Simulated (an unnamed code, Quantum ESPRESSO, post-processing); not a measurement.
Records of electronic-structure calculations.

Ballistic transmission: Ga chain with a H atom on top of one atom. The cell holds 12 atoms: 11 Ga and 1 H. Its edges and angles: a = 7.500 Å, b = 7.500 Å, c = 28.050 Å, α = 90.0°, β = 90.0°, γ = 90.0°. Regions: left lead, 5 atoms (5 Ga); channel, 2 atoms (1 Ga and 1 H); right lead, 5 atoms (5 Ga). Vacuum lies along a and b. The structure is stacked along c, and the current runs across the ab planes. The calculation used plane-wave DFT, PBE, GBRV ultrasoft pseudopotentials (and 3 further levels or steps) in Quantum ESPRESSO 7.5, the unnamed code and post-processing, with cutoff 34 Ry, smearing, Marzari-Vanderbilt smearing, smearing width 0.01 Ry, SCF threshold 1.00e-7 Ry, gbrv-pbe-1.5 potentials, 1×1×3 k-mesh, mpi ranks 2, pools 1, omp threads 1 in one of its runs. The conductance from T at the Fermi level, a cell (G₀ = 2e²/h) is 2.13 G₀, the lead channels per spin are 3.00 and the the same conductance by the unnamed code is 2.11 G₀. The junction conducts 2.13 G₀ a cell at the Fermi level (PBE, GBRV ultrasoft). At the Fermi level the junction passes 71 % of what the leads offer. pwcond's lead, cut out of the junction cell, has fewer channels than the unnamed code's near 1.3 eV, so its T is in doubt there. The geometry is as built, not relaxed, and the leads are short.

```xyz
12
Lattice="7.5000 0.0000 0.0000 0.0000 7.5000 0.0000 0.0000 0.0000 28.0500" Properties=species:S:1:pos:R:3
Ga    3.7500    3.7500    0.0000
Ga    3.7500    3.7500    2.5500
Ga    3.7500    3.7500    5.1000
Ga    3.7500    3.7500    7.6500
Ga    3.7500    3.7500   10.2000
Ga    3.7500    3.7500   12.7500
H     5.1499    3.7500   12.7500
Ga    3.7500    3.7500   15.3000
Ga    3.7500    3.7500   17.8500
Ga    3.7500    3.7500   20.4000
Ga    3.7500    3.7500   22.9500
Ga    3.7500    3.7500   25.5000
```

Measured cost of this study's runs, whether or not they are used above (PBE, Ga11H, 12 atoms), on shared hosts:

| program | run | k-mesh | cutoff | hardware | runs | wall time |
| --- | --- | --- | --- | --- | --- | --- |
| unnamed code | SCF and transmission | 1×1×4 | 420 eV | 2 threads of Arm Neoverse N1 | 1 | 2.3 min |

Each time is that of one step. Some steps read the files of earlier runs, which need not all be listed here.

[Logs are printed without paths, hosts, clocks, repeated set-up lines and the standing remarks that a program may print on its own settings, such as how far it seeks lower states.]

[Hosts, paths, dates, database ids (printed as entryN), source tags and the programs' standing remarks are cut or masked in the printed files.]

[Maps of the electrostatic potential energy from the unnamed code leave out the sawtooth potential of an applied field or a dipole correction, so their vacuum need not be flat; planar profiles and work functions include it.]
